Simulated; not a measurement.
# MgO (4H polytype) (P6_3mc): converging the G0W0 gap, part 2 of 2

Aim: see how the G0W0 gap of MgO (4H polytype) (P6_3mc) on LDA moves with empty bands and screening cutoff, and what each rung costs.

G0W0 on LDA, plane waves, PAW; PAW set soft_1. Known limits of the many-body steps: not at the basis limit.

So far. Step 4 (274 empty bands, screening to 120 eV): Against the run with 6×6×2 mesh, 127 empty bands, screening to 72 eV, PAW set soft_1 files, the gap moves by +0.19 eV.

The structure was built from a prototype and need not be the compound's stable phase.

## (5) Changing the frequency model: 6×6×2 mesh, 274 empty bands, screening to 120 eV, plasmon pole, PAW set soft_1 files

A plasmon pole stands in for the full frequency dependence of the screening; this run shows what that costs in accuracy.

File input.yaml:

```yaml
crystal:
  lattice:
    - [3.2156474705, 0.0, 0.0]
    - [-1.6078237353, 2.7848323991, 0.0]
    - [0.0, 0.0, 10.2832698745]
  atoms:
    - { symbol: Mg, position: [0.0, 0.0, -0.0022218417] }
    - { symbol: Mg, position: [0.3333333333, 0.6666666667, 0.2491126581] }
    - { symbol: Mg, position: [0.0, 0.0, 0.4977781583] }
    - { symbol: Mg, position: [0.6666666667, 0.3333333333, 0.7491126581] }
    - { symbol: O, position: [0.0, 0.0, 0.1892272191] }
    - { symbol: O, position: [0.3333333333, 0.6666666667, 0.4388819645] }
    - { symbol: O, position: [0.0, 0.0, 0.6892272191] }
    - { symbol: O, position: [0.6666666667, 0.3333333333, 0.9388819645] }
kpoints:
  mp_grid: { grid: [6, 6, 2] }
hamiltonian:
  xc: lda
  pseudopotentials: { kind: paw, paw: { folder: soft_1 }, xc_functional: pbe }
scf:
  occupations: { method: fixed }
gw:
  n_empty_bands: 274
  ecut_chi: 120.0
  qp_bands: [v2, c2]
  qp_kpoints: band_edges
  screening: { model: godby_needs }
```

Run with:

```bash
> dft run input.yaml --threads 4 --pin off --max-ram 17510MiB --backend cpu --events-out ev --progress --plain --runs-dir out
```

Numbers of over 12 decimals in the logs are rounded to 6 here.

What it wrote:

```text
[...]
Crystal: 8 atoms, lattice volume = 92.087 Å³
Basis set: ecut = 420 eV, 1823 PW (Γ)
Bands: 40, of which v1, the nominal top of the filled ones, is band 32 counted from 1 (31 counted from 0)
Symmetry: 12 space group operations
[...]
k-points: 14 of 72
[...]
1    34      9.1441    -9.1078    -3.1671   -13.4663  0.8463    10.3410    10.3355  root
[...]
12    31      3.9959   -25.3362     4.4596   -19.6133  0.7932     2.7221     2.7326  root
    12    32      4.3148   -25.8502     4.4448   -20.2209  0.7925     3.1214     3.1304  root
    12    33     12.5573    -5.7027    -3.9497   -11.0024  0.8451    13.9156    13.9073  root
    12    34     12.5573    -5.7027    -3.9497   -11.0024  0.8451    13.9156    13.9073  root
[key lines of the parts left out:]
SCF converged after 9 iterations
Free energy (F): -9838.973807 eV
Fermi energy:    4.611325 eV
```

Run time: 2.7 min. Hardware: 4 threads of Arm Neoverse V1, shared host; peak memory 1.4 GiB.

Numbers from this step:

| Quantity | Value |
| --- | --- |
| bands summed | 306 |
| plasmon-pole fit frequency | 30.96 eV |
| RPA ε∞ on this mesh (eigenvalues) | 2.927, 2.927, 2.962 |
| plane waves in the screening matrix | 265 |
| G0W0 gap on the mesh | 5.893 eV |
| k of the valence top | 0, 0, 0 |
| k of the conduction bottom | 0, 0, 0 |
| starting gap on the mesh | 3.690 eV |
| least direct G0W0 gap on the computed points | 5.893 eV |

Against the run with 6×6×2 mesh, 274 empty bands, screening to 120 eV, PAW set soft_1 files, the gap moves by +0.005 eV.

## (6) Changing the files and raising the bands: 6×6×2 mesh, 407 empty bands, screening to 156 eV, hard PAW files

Other atomic data (hard PAW) test the pseudisation: the cutoff goes from 420 to 930 eV, with the same valence electrons. Bands and screening cutoff change too, so the step is no clean test of the files.

This step: G0W0 on LDA, plane waves, PAW.

input.yaml: that of step 5 with these lines changed.

```diff
@@ -18,3 +18,3 @@
   xc: lda
-  pseudopotentials: { kind: paw, paw: { folder: soft_1 }, xc_functional: pbe }
+  pseudopotentials: { kind: paw, source: dft }
 scf:
@@ -22,6 +22,6 @@
 gw:
-  n_empty_bands: 274
-  ecut_chi: 120.0
+  n_empty_bands: 407
+  ecut_chi: 156.0
   qp_bands: [v2, c2]
   qp_kpoints: band_edges
-  screening: { model: godby_needs }
+  screening: { model: contour_deformation }
```

What it wrote:

```text
[...]
Crystal: 8 atoms, lattice volume = 92.087 Å³
Basis set: ecut = 930 eV, 5865 PW (Γ)
Bands: 40, of which v1, the nominal top of the filled ones, is band 32 counted from 1 (31 counted from 0)
Symmetry: 12 space group operations
[...]
k-points: 14 of 72
[...]
1    34      9.1586    -9.1072    -3.2367   -13.4663  0.8297    10.2913    10.2810  root
[...]
12    31      4.0104   -25.3394     4.3462   -19.6184  0.7594     2.6044     2.6356  root
    12    32      4.3295   -25.8542     4.3020   -20.2274  0.7607     2.9775     3.0047  root
    12    33     12.5691    -5.7059    -4.0650   -11.0104  0.8194    13.8283    13.8087  root
    12    34     12.5691    -5.7059    -4.0650   -11.0104  0.8194    13.8283    13.8087  root
[key lines of the parts left out:]
SCF converged after 9 iterations
Free energy (F): -9839.128797 eV
Fermi energy:    4.624785 eV
```

The job ended after 12 min (4 threads; peak memory 3.7 GiB; 49 min of CPU time).

Numbers from this step:

```
bands summed                                 : 439
RPA ε∞ on this mesh (eigenvalues)            : 2.918, 2.918, 2.954
plane waves in the screening matrix          : 411
G0W0 gap on the mesh                         : 6.033 eV
k of the valence top                         : 0, 0, 0
k of the conduction bottom                   : 0, 0, 0
starting gap on the mesh                     : 3.690 eV
least direct G0W0 gap on the computed points : 6.033 eV
```

Against the run with 6×6×2 mesh, 274 empty bands, screening to 120 eV, PAW set soft_1 files, the gap moves by +0.15 eV.

## (7) The runs together

Times are wall times on 4 threads of Arm Neoverse V1, shared host, good to a factor of about two.

| mesh | files | frequency | bands summed | cutoff (eV) | start (eV) | G0W0 (eV) | time | host memory (GiB) |
| --- | --- | --- | --- | --- | --- | --- | --- | --- |
| 6×6×2 | PAW set soft_1 | contour deformation | 77 | 36 | 3.690 | 5.830 | 19 s | 0.43 |
| 6×6×2 | PAW set soft_1 | contour deformation | 159 | 72 | 3.690 | 5.699 | 50 s | 0.69 |
| 6×6×2 | PAW set soft_1 | contour deformation | 306 | 120 | 3.690 | 5.888 | 3.3 min | 1.4 |
| 6×6×2 | PAW set soft_1 | plasmon pole | 306 | 120 | 3.690 | 5.893 | 2.7 min | 1.4 |
| 6×6×2 | hard PAW | contour deformation | 439 | 156 | 3.690 | 6.033 | 12 min | 3.7 |

The parts of the quasiparticle energy at the two band edges (eV; QP = start + Σx + Σc − Vxc):

| run | edge | start | Σx | Σc | Vxc | Z | QP |
| --- | --- | --- | --- | --- | --- | --- | --- |
| 77 bands | valence top | 4.61 | -25.86 | 4.60 | -20.38 | 0.78 | 3.74 |
| 77 bands | conduction bottom | 8.30 | -7.83 | -3.13 | -12.23 | 0.85 | 9.57 |
| 159 bands | valence top | 4.61 | -25.86 | 4.58 | -20.38 | 0.77 | 3.72 |
| 159 bands | conduction bottom | 8.30 | -7.83 | -3.28 | -12.23 | 0.84 | 9.42 |
| 306 bands | valence top | 4.61 | -25.86 | 4.37 | -20.38 | 0.76 | 3.50 |
| 306 bands | conduction bottom | 8.30 | -7.83 | -3.31 | -12.23 | 0.84 | 9.39 |

## (8) What came out

* 77 bands, 36 eV: 5.830 eV
* 159 bands, 72 eV: 5.699 eV
* 306 bands, 120 eV: 5.888 eV
* mesh and start: 6×6×2, LDA

What this shows: From 77 to 306 bands the gap moves by +0.06 eV while the time grows 10-fold. Σc changes by −0.24 eV at the valence top and −0.18 eV at the conduction bottom, so the levels themselves move more than the gap between them. The gap turns back along the series, so no limit is drawn from it. The plasmon-pole model gives +0.01 eV against contour deformation, 0 % of the correction. With hard PAW files and 439 bands the gap is 6.03 eV.

[Paths, hosts, dates, memory and timing lines, banners, echoed tables and standing remarks are left out of the program output.]

[Logs are printed without paths, hosts, clocks, repeated set-up lines and the standing remarks that a program may print on its own settings, such as how far it seeks lower states.]

[Runs of the session that timed out or met a known fault of the program may be left out.]

[Cells called generated may have been cut or substituted from an entry of the Crystallography Open Database or the Materials Project.]

[Hosts, paths, dates, database ids (printed as entryN), source tags and the programs' standing remarks are cut or masked in the printed files.]
